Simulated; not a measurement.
# VN/GaN/VN: conductance against the thickness of the layer, part 4 of 6

Aim: the conductance of VN/GaN/VN junctions as the barrier thickens. Both electrodes are VN rock salt(001); the barrier is GaN rock salt(001) (non-polar). In the first transport cell, after relaxation, the nearest pair of electrode and barrier is N–Ga at 2.12 Å, along the normal, at the lower face and N–Ga at 2.12 Å, along the normal, at the upper one. All share a net of side 3.019 Å, which strains the lower electrode by +3.6 % and the barrier by +0.0 %, against typed lattice constants near PBE's. The first steps treat the bulk electrodes alone.

PBE DFT, plane waves, PAW files (the session's first sound run).

So far, transmission at the Fermi level (a spin, zone mean): step 4 (transmission over a wide range of energy) 0.0340. Also channels of the lower lead: step 4 1.85.

The structure was built from a prototype and need not be the compound's stable phase.

## (5) Conductance on a fine mesh, atomic planes in the barrier 2, gap between the electrodes 6.5 Å

Level of this step: PBE DFT, plane waves, PAW files; ballistic transmission by layer matching between semi-infinite leads.

System of this step: VN/GaN/VN. The cell holds 52 atoms: 26 N, 24 V and 2 Ga. Cell: a = 3.019 Å, b = 3.019 Å, c = 64.972 Å, α = 90.0°, β = 90.0°, γ = 90.0°. Regions: left electrode, 24 atoms (12 N and 12 V); barrier, 4 atoms (2 N and 2 Ga); right electrode, 24 atoms (12 N and 12 V). Vacuum lies along c.

The conductance needs T(E) within ten thermal energies of the Fermi level, on steps under 1.5 kT, and a finer mesh (28×28), since the current can rest on few wavevectors.

input.yaml

```yaml
crystal:
  lattice:
    - [3.019, 0.0, 0.0]
    - [0.0, 3.019, 0.0]
    - [0.0, 0.0, 64.9716974369]
  atoms:
    - { symbol: "N", position: [0.5, 0.5, 0.1077392199] }
    - { symbol: V, position: [0.0, 0.0, 0.1077392199] }
    - { symbol: "N", position: [0.0, 0.0, 0.1388897172] }
    - { symbol: V, position: [0.5, 0.5, 0.1388897172] }
    - { symbol: "N", position: [0.5, 0.5, 0.1700402146] }
    - { symbol: V, position: [0.0, 0.0, 0.1700402146] }
    - { symbol: "N", position: [0.0, 0.0, 0.2011907119] }
    - { symbol: V, position: [0.5, 0.5, 0.2011907119] }
    - { symbol: "N", position: [0.5, 0.5, 0.2323412092] }
    - { symbol: V, position: [0.0, 0.0, 0.2323412092] }
    - { symbol: "N", position: [0.0, 0.0, 0.2634917065] }
    - { symbol: V, position: [0.5, 0.5, 0.2634917065] }
    - { symbol: "N", position: [0.5, 0.5, 0.2946422038] }
    - { symbol: V, position: [0.0, 0.0, 0.2946422038] }
    - { symbol: "N", position: [0.0, 0.0, 0.3257927011] }
    - { symbol: V, position: [0.5, 0.5, 0.3257927011] }
    - { symbol: "N", position: [0.5, 0.5, 0.3569431984] }
    - { symbol: V, position: [0.0, 0.0, 0.3569431984] }
    - { symbol: "N", position: [0.0, 0.0, 0.3880936957] }
    - { symbol: V, position: [0.5, 0.5, 0.3880936957] }
    - { symbol: "N", position: [0.5, 0.5, 0.419244193] }
    - { symbol: V, position: [0.0, 0.0, 0.419244193] }
    - { symbol: "N", position: [0.0, 0.0, 0.4511693809] }
    - { symbol: V, position: [0.5, 0.5, 0.4487857777] }
    - { symbol: "N", position: [0.5, 0.5, 0.4833120066] }
    - { symbol: Ga, position: [0.0, 0.0, 0.4838145498] }
    - { symbol: "N", position: [0.0, 0.0, 0.5166879579] }
    - { symbol: Ga, position: [0.5, 0.5, 0.5161854424] }
    - { symbol: "N", position: [0.5, 0.5, 0.5488306135] }
    - { symbol: V, position: [0.0, 0.0, 0.5512142392] }
    - { symbol: "N", position: [0.0, 0.0, 0.580755807] }
    - { symbol: V, position: [0.5, 0.5, 0.580755807] }
    - { symbol: "N", position: [0.5, 0.5, 0.6119063043] }
    - { symbol: V, position: [0.0, 0.0, 0.6119063043] }
    - { symbol: "N", position: [0.0, 0.0, 0.6430568016] }
    - { symbol: V, position: [0.5, 0.5, 0.6430568016] }
    - { symbol: "N", position: [0.5, 0.5, 0.6742072989] }
    - { symbol: V, position: [0.0, 0.0, 0.6742072989] }
    - { symbol: "N", position: [0.0, 0.0, 0.7053577962] }
    - { symbol: V, position: [0.5, 0.5, 0.7053577962] }
    - { symbol: "N", position: [0.5, 0.5, 0.7365082935] }
    - { symbol: V, position: [0.0, 0.0, 0.7365082935] }
    - { symbol: "N", position: [0.0, 0.0, 0.7676587908] }
    - { symbol: V, position: [0.5, 0.5, 0.7676587908] }
    - { symbol: "N", position: [0.5, 0.5, 0.7988092881] }
    - { symbol: V, position: [0.0, 0.0, 0.7988092881] }
    - { symbol: "N", position: [0.0, 0.0, 0.8299597854] }
    - { symbol: V, position: [0.5, 0.5, 0.8299597854] }
    - { symbol: "N", position: [0.5, 0.5, 0.8611102828] }
    - { symbol: V, position: [0.0, 0.0, 0.8611102828] }
    - { symbol: "N", position: [0.0, 0.0, 0.8922607801] }
    - { symbol: V, position: [0.5, 0.5, 0.8922607801] }
kpoints:
  mp_grid: { grid: [10, 10, 1] }
scf:
  occupations: { method: fermi_dirac, width: 0.1 }
  max_iter: 150
hamiltonian:
  xc: pbe
output:
  transmission:
    kmesh: [28, 28]
    e_range: [-0.26, 0.27]
    de: 0.0375
    leads: [[10, 12], [40, 42]]
```

Command:

```console
$ dft run input.yaml --threads 4 --pin off --max-ram 10240MiB --backend cpu --events-out ev --progress --plain --runs-dir out
```

Numbers of over 12 decimals in the logs are rounded to 6 here.

The program printed:

```text
[...]
Crystal: 52 atoms, lattice volume = 592.176 Å³
Basis set: ecut = 420 eV, 11393 PW (Γ)
Bands: 286, of which v1, the nominal top of the filled ones, is band 234 counted from 1 (233 counted from 0)
Symmetry: 16 space group operations
[...]
k-points: 21 of 100
[...]
SCF iter   1: F=—  HF=-87490.979956 eV  |F-HF|=—  |Δ(HF+E_count)|=         —  Δρ=1.80e-2  dr2=8.82e0  ethr=1.77e-3  ⟨swp⟩=5.8  Hψ=24646  notcnv=0
[...]
SCF iter  10: F=-87490.844759 eV  HF=-87490.844759 eV  |F-HF|=7.36e-8  |Δ(HF+E_count)|=   9.14e-9  Δρ=2.06e-6  dr2=6.41e-8  ethr=2.14e-11  ⟨swp⟩=1.0  Hψ=15824  notcnv=0
SCF 1 converged in 10 iterations: F = -87490.844759 eV  dr2 = 6.41e-8
[...]
transmission: 504 of 5040 steps passed
transmission: 1008 of 5040 steps passed
[...]
transmission: 5040 of 5040 steps passed
SCF converged after 10 iterations
Free energy (F): -87490.844759 eV
[...]
Internal energy: -87489.331765 eV  (E = F + TS)
E sigma→0 (E₀):  -87490.088262 eV
Entropy (-TS):   -1.512994 eV (-29.096 meV/atom)
Fermi energy:    13.260045 eV
[...]
--- Band table (eV; the first three rows and the last of 21) ---
  k-point 0: bands = [... 230 lower, 11.9462, 11.9462, 11.9791, 11.9791, 12.0091, 12.0091, 12.1067, 12.1067, ... 48 higher]
  k-point 1: bands = [... 230 lower, 12.1048, 12.1094, 12.1095, 12.1528, 12.2212, 12.2406, 12.3119, 12.3365, ... 48 higher]
  k-point 2: bands = [... 230 lower, 12.4957, 12.4963, 12.5045, 12.5490, 12.5700, 12.6014, 12.6248, 12.6408, ... 48 higher]
  k-point 20: bands = [... 230 lower, 13.4172, 13.4172, 13.4296, 13.4296, 13.6419, 13.6419, 13.7264, 13.7264, ... 48 higher]
--- Transmission ---
  basis      : 81 plane waves across, 42 finite elements along
  points     : 120, standing for a mesh of 28 x 28
  filling    : by the input's occupations and mesh, since the crystals that have channels conduct as metals do. If one of these is a semiconductor, that mesh has misplaced its level
[...]
filled         : 8.9 meV under the level at which it is neutral
    channels       : 1.915816e0 a spin
    conductance    : 1.6251e15 S/m² at 300 K; may be off by some 0.0 % by where its bands' edges are placed, 2.7 % from the k-mesh, 0.6 % from the distance to neutral
    slowest decay  : 0.0694 /Å at (0.3214, 0.1429)
[...]
filled         : 9.9 meV under the level at which it is neutral
    channels       : 1.915816e0 a spin
[...]
slowest decay  : 0.0684 /Å at (0.3214, 0.1429)
  junction   : crystal 0 to crystal 1, 17.43 to 46.14 Å
    transmission   : 8.931458e-2 a spin
    conductance    : 7.3459e13 S/m² at 300 K (6.1675e13 on every other point, 7.2455e13 on every other energy)
    error estimate : 1.4 % from the energy spacing and 15.6 % from band edges of the leads and from resonances (wavevectors taken as independent; lower de), 15.9 % from the k-mesh, 28.0 % from the steps of its leads' Hamiltonians or their offsets (lay more layers), 0.1 % from the distance to neutral
    resistance     : 1.2997e-2 Ω µm² beyond half of each lead's own
```

Wall time 5.5 min (4 threads of Arm Neoverse V2, shared host); peak memory 5 GiB.

Numbers from this step:

- free energy: -87490.8448 eV
- Fermi energy: 13.26 eV
- transmission at the Fermi level (a spin, zone mean): 0.08931
- channels of the lower lead: 1.916
- channels of the upper lead: 1.916
- ballistic conductance of the lower lead: 1.63e15 S/m²
- ballistic conductance of the upper lead: 1.62e15 S/m²
- junction conductance: 7.35e13 S/m²
- error estimates by source, in the log's order: 1.4, 15.6, 15.9, 28, 0.1 %
- resistance-area product beyond the leads: 0.01300 Ω um²

One spin. Table of transmission, zone mean by energy, zero at the Fermi level:

```
energy (eV)  transmission, zone mean
     -0.260                   0.0777
     -0.223                   0.0910
     -0.185                   0.0784
     -0.147                   0.0774
     -0.110                   0.0787
     -0.072                   0.0960
     -0.035                   0.0805
      0.003                   0.0893
      0.040                   0.0950
      0.077                   0.0855
      0.115                    0.101
      0.152                   0.0946
      0.190                   0.0831
      0.228                   0.0912
      0.265                    0.116
```

One spin. Table of open channels, zone mean by energy, zero at the Fermi level:

```csv
energy (eV),lower lead,upper lead
-0.260,1.66,1.66
-0.223,1.69,1.68
-0.185,1.77,1.77
-0.147,1.82,1.82
-0.110,1.79,1.79
-0.072,1.84,1.84
-0.035,1.84,1.83
0.003,1.92,1.92
0.040,2.01,2.01
0.077,2.00,1.99
0.115,2.01,2.01
0.152,2.00,2.00
0.190,2.09,2.09
0.228,2.15,2.14
0.265,2.11,2.11
```

Transmission over k1 and k2. At 0.0025 eV from the Fermi level.

Values, 12 rows by 16 columns, each cell a mean:
```
0.004 0.011 0.021 0.033 0.043 0.042 0.024 0.001 0.002 0.007 0.034 0.044 0.039 0.028 0.016 0.008
0.011 0.026 0.038 0.044 0.046 0.044 0.030 0.147 0.164 0.077 0.037 0.042 0.046 0.042 0.034 0.019
0.028 0.041 0.046 0.040 0.033 0.039 0.067 0.380 0.264 0.205 0.047 0.029 0.039 0.043 0.046 0.035
0.037 0.045 0.047 0.014 0.061 0.154 0.224 0.126 0.119 0.170 0.206 0.102 0.039 0.030 0.049 0.042
0.022 0.020 0.036 0.052 0.183 0.204 0.280 0.242 0.223 0.255 0.255 0.202 0.104 0.058 0.022 0.022
0.002 0.002 0.192 0.270 0.180 0.113 0.226 0.300 0.293 0.284 0.153 0.126 0.304 0.189 0.092 0.001
0.006 0.003 0.128 0.303 0.222 0.133 0.273 0.252 0.313 0.258 0.198 0.153 0.331 0.192 0.056 0.005
0.033 0.036 0.042 0.014 0.110 0.233 0.259 0.186 0.145 0.202 0.273 0.182 0.055 0.022 0.041 0.035
0.035 0.046 0.046 0.028 0.043 0.093 0.176 0.199 0.150 0.220 0.136 0.063 0.033 0.038 0.049 0.041
0.021 0.035 0.044 0.043 0.035 0.017 0.039 0.335 0.246 0.149 0.019 0.023 0.041 0.043 0.042 0.028
0.006 0.020 0.032 0.042 0.048 0.049 0.024 0.071 0.105 0.024 0.042 0.048 0.046 0.038 0.028 0.013
0.007 0.005 0.012 0.026 0.036 0.038 0.025 0.002 0.001 0.010 0.033 0.039 0.032 0.020 0.008 0.005
```
Columns: k1 (b1) from -0.5 to 0.464; rows upwards: k2 (b2) from -0.5 to 0.464.

G = 7.3e13 S/m² (1/G = 0.0136 Ω µm²). The largest error estimate is 28 %, from the leads' potential steps. In the worse lead the potential repeats within 4.8 meV, which the program lets pass, though it still puts 28 % of error on the junction's conductance through them. By hand, Landauer's formula with T at one energy: G = (e²/h) ΣT / A = 3.874e-5 S × 0.179 / 9.114 Å² = 7.6e13 S/m², with T summed over both spins. The printed value averages T over the Fermi window and is 0.97 times this.

## (6) Conductance on a fine mesh, atomic planes in the barrier 3, gap between the electrodes 8.64 Å

System of this step: VN/GaN/VN. The cell holds 54 atoms: 27 N, 24 V and 3 Ga. Its edges and angles: a = 3.019 Å, b = 3.019 Å, c = 67.111 Å, α = 90.0°, β = 90.0°, γ = 90.0°. Regions: left electrode, 24 atoms (12 N and 12 V); barrier, 6 atoms (3 N and 3 Ga); right electrode, 24 atoms (12 N and 12 V). Vacuum lies along c.

Barrier layers are added or taken out in the middle, and the relaxed faces stay.

input.yaml

```yaml
crystal:
  lattice:
    - [3.019, 0.0, 0.0]
    - [0.0, 3.019, 0.0]
    - [0.0, 0.0, 67.1105602541]
  atoms:
    - { symbol: "N", position: [0.5, 0.5, 0.1043054919] }
    - { symbol: V, position: [0.0, 0.0, 0.1043054919] }
    - { symbol: "N", position: [0.0, 0.0, 0.1344632] }
    - { symbol: V, position: [0.5, 0.5, 0.1344632] }
    - { symbol: "N", position: [0.5, 0.5, 0.1646209081] }
    - { symbol: V, position: [0.0, 0.0, 0.1646209081] }
    - { symbol: "N", position: [0.0, 0.0, 0.1947786162] }
    - { symbol: V, position: [0.5, 0.5, 0.1947786162] }
    - { symbol: "N", position: [0.5, 0.5, 0.2249363243] }
    - { symbol: V, position: [0.0, 0.0, 0.2249363243] }
    - { symbol: "N", position: [0.0, 0.0, 0.2550940324] }
    - { symbol: V, position: [0.5, 0.5, 0.2550940324] }
    - { symbol: "N", position: [0.5, 0.5, 0.2852517405] }
    - { symbol: V, position: [0.0, 0.0, 0.2852517405] }
    - { symbol: "N", position: [0.0, 0.0, 0.3154094486] }
    - { symbol: V, position: [0.5, 0.5, 0.3154094486] }
    - { symbol: "N", position: [0.5, 0.5, 0.3455671567] }
    - { symbol: V, position: [0.0, 0.0, 0.3455671567] }
    - { symbol: "N", position: [0.0, 0.0, 0.3757248647] }
    - { symbol: V, position: [0.5, 0.5, 0.3757248647] }
    - { symbol: "N", position: [0.5, 0.5, 0.4058825728] }
    - { symbol: V, position: [0.0, 0.0, 0.4058825728] }
    - { symbol: "N", position: [0.0, 0.0, 0.4367902816] }
    - { symbol: V, position: [0.5, 0.5, 0.4344826456] }
    - { symbol: "N", position: [0.5, 0.5, 0.4679084982] }
    - { symbol: Ga, position: [0.0, 0.0, 0.4683950249] }
    - { symbol: "N", position: [0.0, 0.0, 0.4999545838] }
    - { symbol: Ga, position: [0.5, 0.5, 0.5000454235] }
    - { symbol: "N", position: [0.5, 0.5, 0.5320914674] }
    - { symbol: Ga, position: [0.0, 0.0, 0.5316049675] }
    - { symbol: "N", position: [0.0, 0.0, 0.5632097131] }
    - { symbol: V, position: [0.5, 0.5, 0.5655173709] }
    - { symbol: "N", position: [0.5, 0.5, 0.5941174272] }
    - { symbol: V, position: [0.0, 0.0, 0.5941174272] }
    - { symbol: "N", position: [0.0, 0.0, 0.6242751353] }
    - { symbol: V, position: [0.5, 0.5, 0.6242751353] }
    - { symbol: "N", position: [0.5, 0.5, 0.6544328433] }
    - { symbol: V, position: [0.0, 0.0, 0.6544328433] }
    - { symbol: "N", position: [0.0, 0.0, 0.6845905514] }
    - { symbol: V, position: [0.5, 0.5, 0.6845905514] }
    - { symbol: "N", position: [0.5, 0.5, 0.7147482595] }
    - { symbol: V, position: [0.0, 0.0, 0.7147482595] }
    - { symbol: "N", position: [0.0, 0.0, 0.7449059676] }
    - { symbol: V, position: [0.5, 0.5, 0.7449059676] }
    - { symbol: "N", position: [0.5, 0.5, 0.7750636757] }
    - { symbol: V, position: [0.0, 0.0, 0.7750636757] }
    - { symbol: "N", position: [0.0, 0.0, 0.8052213838] }
    - { symbol: V, position: [0.5, 0.5, 0.8052213838] }
    - { symbol: "N", position: [0.5, 0.5, 0.8353790919] }
    - { symbol: V, position: [0.0, 0.0, 0.8353790919] }
    - { symbol: "N", position: [0.0, 0.0, 0.8655368] }
    - { symbol: V, position: [0.5, 0.5, 0.8655368] }
    - { symbol: "N", position: [0.5, 0.5, 0.8956945081] }
    - { symbol: V, position: [0.0, 0.0, 0.8956945081] }
kpoints:
  mp_grid: { grid: [10, 10, 1] }
scf:
  occupations: { method: fermi_dirac, width: 0.1 }
  max_iter: 150
hamiltonian:
  xc: pbe
output:
  transmission:
    kmesh: [28, 28]
    e_range: [-0.26, 0.27]
    de: 0.0375
    leads: [[10, 12], [42, 44]]
```

The program printed:

```text
[...]
Crystal: 54 atoms, lattice volume = 611.670 Å³
Basis set: ecut = 420 eV, 11745 PW (Γ)
Bands: 297, of which v1, the nominal top of the filled ones, is band 243 counted from 1 (242 counted from 0)
Symmetry: 8 space group operations
[...]
k-points: 21 of 100
[...]
SCF iter   1: F=—  HF=-91657.976883 eV  |F-HF|=—  |Δ(HF+E_count)|=         —  Δρ=1.82e-2  dr2=1.53e1  ethr=1.77e-3  ⟨swp⟩=5.7  Hψ=24828  notcnv=0
[...]
SCF iter  10: F=-91657.807100 eV  HF=-91657.807100 eV  |F-HF|=1.85e-8  |Δ(HF+E_count)|=   1.21e-8  Δρ=1.40e-6  dr2=1.86e-8  ethr=2.06e-11  ⟨swp⟩=5.6  Hψ=19288  notcnv=0
SCF 1 converged in 10 iterations: F = -91657.807100 eV  dr2 = 1.86e-8
[...]
transmission: 528 of 5280 steps passed
transmission: 1056 of 5280 steps passed
[...]
transmission: 5280 of 5280 steps passed
SCF converged after 10 iterations
Free energy (F): -91657.807100 eV
[...]
Internal energy: -91656.290929 eV  (E = F + TS)
E sigma→0 (E₀):  -91657.049014 eV
Entropy (-TS):   -1.516171 eV (-28.077 meV/atom)
Fermi energy:    13.277998 eV
[...]
--- Band table (eV; the first three rows and the last of 21) ---
  k-point 0: bands = [... 239 lower, 11.9762, 11.9762, 11.9908, 11.9908, 12.0272, 12.0272, 12.1248, 12.1248, ... 50 higher]
  k-point 1: bands = [... 239 lower, 12.1273, 12.1274, 12.1351, 12.1665, 12.2469, 12.2541, 12.3246, 12.3581, ... 50 higher]
  k-point 2: bands = [... 239 lower, 12.5143, 12.5143, 12.5529, 12.5631, 12.6023, 12.6064, 12.6497, 12.6543, ... 50 higher]
  k-point 20: bands = [... 239 lower, 13.3653, 13.4396, 13.4396, 13.4433, 13.4433, 13.6933, 13.6994, 13.7270, ... 50 higher]
--- Transmission ---
  basis      : 81 plane waves across, 44 finite elements along
  points     : 120, standing for a mesh of 28 x 28
[...]
filled         : 9.7 meV under the level at which it is neutral
    channels       : 1.915816e0 a spin
[...]
slowest decay  : 0.0683 /Å at (0.3214, 0.1429)
[...]
filled         : 9.0 meV under the level at which it is neutral
    channels       : 1.915816e0 a spin
[...]
slowest decay  : 0.0693 /Å at (0.3214, 0.1429)
  junction   : crystal 0 to crystal 1, 17.43 to 48.28 Å
    transmission   : 3.490905e-2 a spin
[...]
resistance     : 3.2295e-2 Ω µm² beyond half of each lead's own
```

Wall time 7.7 min (4 threads); peak memory 5.1 GiB; 29 min of CPU time.

This step gave:

```
free energy                                         : -91657.8071 eV
Fermi energy                                        : 13.28 eV
transmission at the Fermi level (a spin, zone mean) : 0.03491
potential step in the lower lead                    : 4.7 meV
ballistic conductance of the lower lead             : 1.62e15 S/m²
potential step in the upper lead                    : 4.7 meV
junction conductance                                : 3.04e13 S/m²
error estimates by source, in the log's order       : 9.3, 37.3, 17.8, 12, 0.6 %
resistance-area product beyond the leads            : 0.03229 Ω um²
```

One spin. Transmission, zone mean against energy, zero at the Fermi level:

```
energy (eV)  transmission, zone mean
     -0.260                   0.0178
     -0.223                   0.0262
     -0.185                   0.0252
     -0.147                   0.0276
     -0.110                   0.0235
     -0.072                   0.0302
     -0.035                   0.0341
      0.003                   0.0349
      0.040                   0.0389
      0.077                   0.0320
      0.115                   0.0424
      0.152                   0.0542
      0.190                   0.0455
      0.228                   0.0500
      0.265                   0.0601
```

One spin. Open channels, zone mean against energy, zero at the Fermi level:

```csv
energy (eV),lower lead,upper lead
-0.260,1.66,1.66
-0.223,1.68,1.69
-0.185,1.77,1.77
-0.147,1.82,1.82
-0.110,1.79,1.79
-0.072,1.84,1.84
-0.035,1.83,1.84
0.003,1.92,1.92
0.040,2.01,2.01
0.077,2.00,2.00
0.115,2.01,2.01
0.152,2.00,2.00
0.190,2.09,2.09
0.228,2.15,2.14
0.265,2.11,2.11
```

Transmission over k1 and k2. At 0.0025 eV from the Fermi level.

Ten even steps from '_' (0.000) to '@' (0.441), each cell a mean:
```
______..__________________________________________..____
____....__________________________________________....__
__________________________%%==%%________________________
________________________==::..::==______________________
________________________________________________________
____________________..______________..__________________
__________________::__________________::________________
______________..______..............______..____________
__________..________..::::::::::::::..________..________
________##::________..::::==++==::::..________::##______
________%%__________....==++++++==....__________%%______
________@@::________..--::++++++::--..________::@@______
__________--________..::::::--::::::..________--________
______________..____..................____..____________
__________________::__________________::________________
____________________..______________..__________________
________________________________________________________
________________________--..__..--______________________
__________________________@@++@@________________________
____....__________________________________________....__
____....__________________________________________....__
________________________________________________________
```
Columns: k1 (b1) from -0.5 to 0.464; rows upwards: k2 (b2) from -0.5 to 0.464.

G = 3.0e13 S/m² (1/G = 0.0329 Ω µm²), 0.41 times the step before of this kind. Apart from band edges and resonances, the largest error estimate is 18 %, from the mesh across the current. For edges and narrow resonances that could lie between the energies solved the program puts 37 %, while dropping every other energy moves G by 9.3 %. In the worse lead the potential repeats within 4.7 meV, which the program lets pass, though it still puts 12 % of error on the junction's conductance through them.

[end of part 4 of 6]

[Logs are printed without paths, hosts, clocks, repeated set-up lines and the standing remarks that a program may print on its own settings, such as how far it seeks lower states.]

[Hosts, paths, dates, database ids (printed as entryN), source tags and the programs' standing remarks are cut or masked in the printed files.]
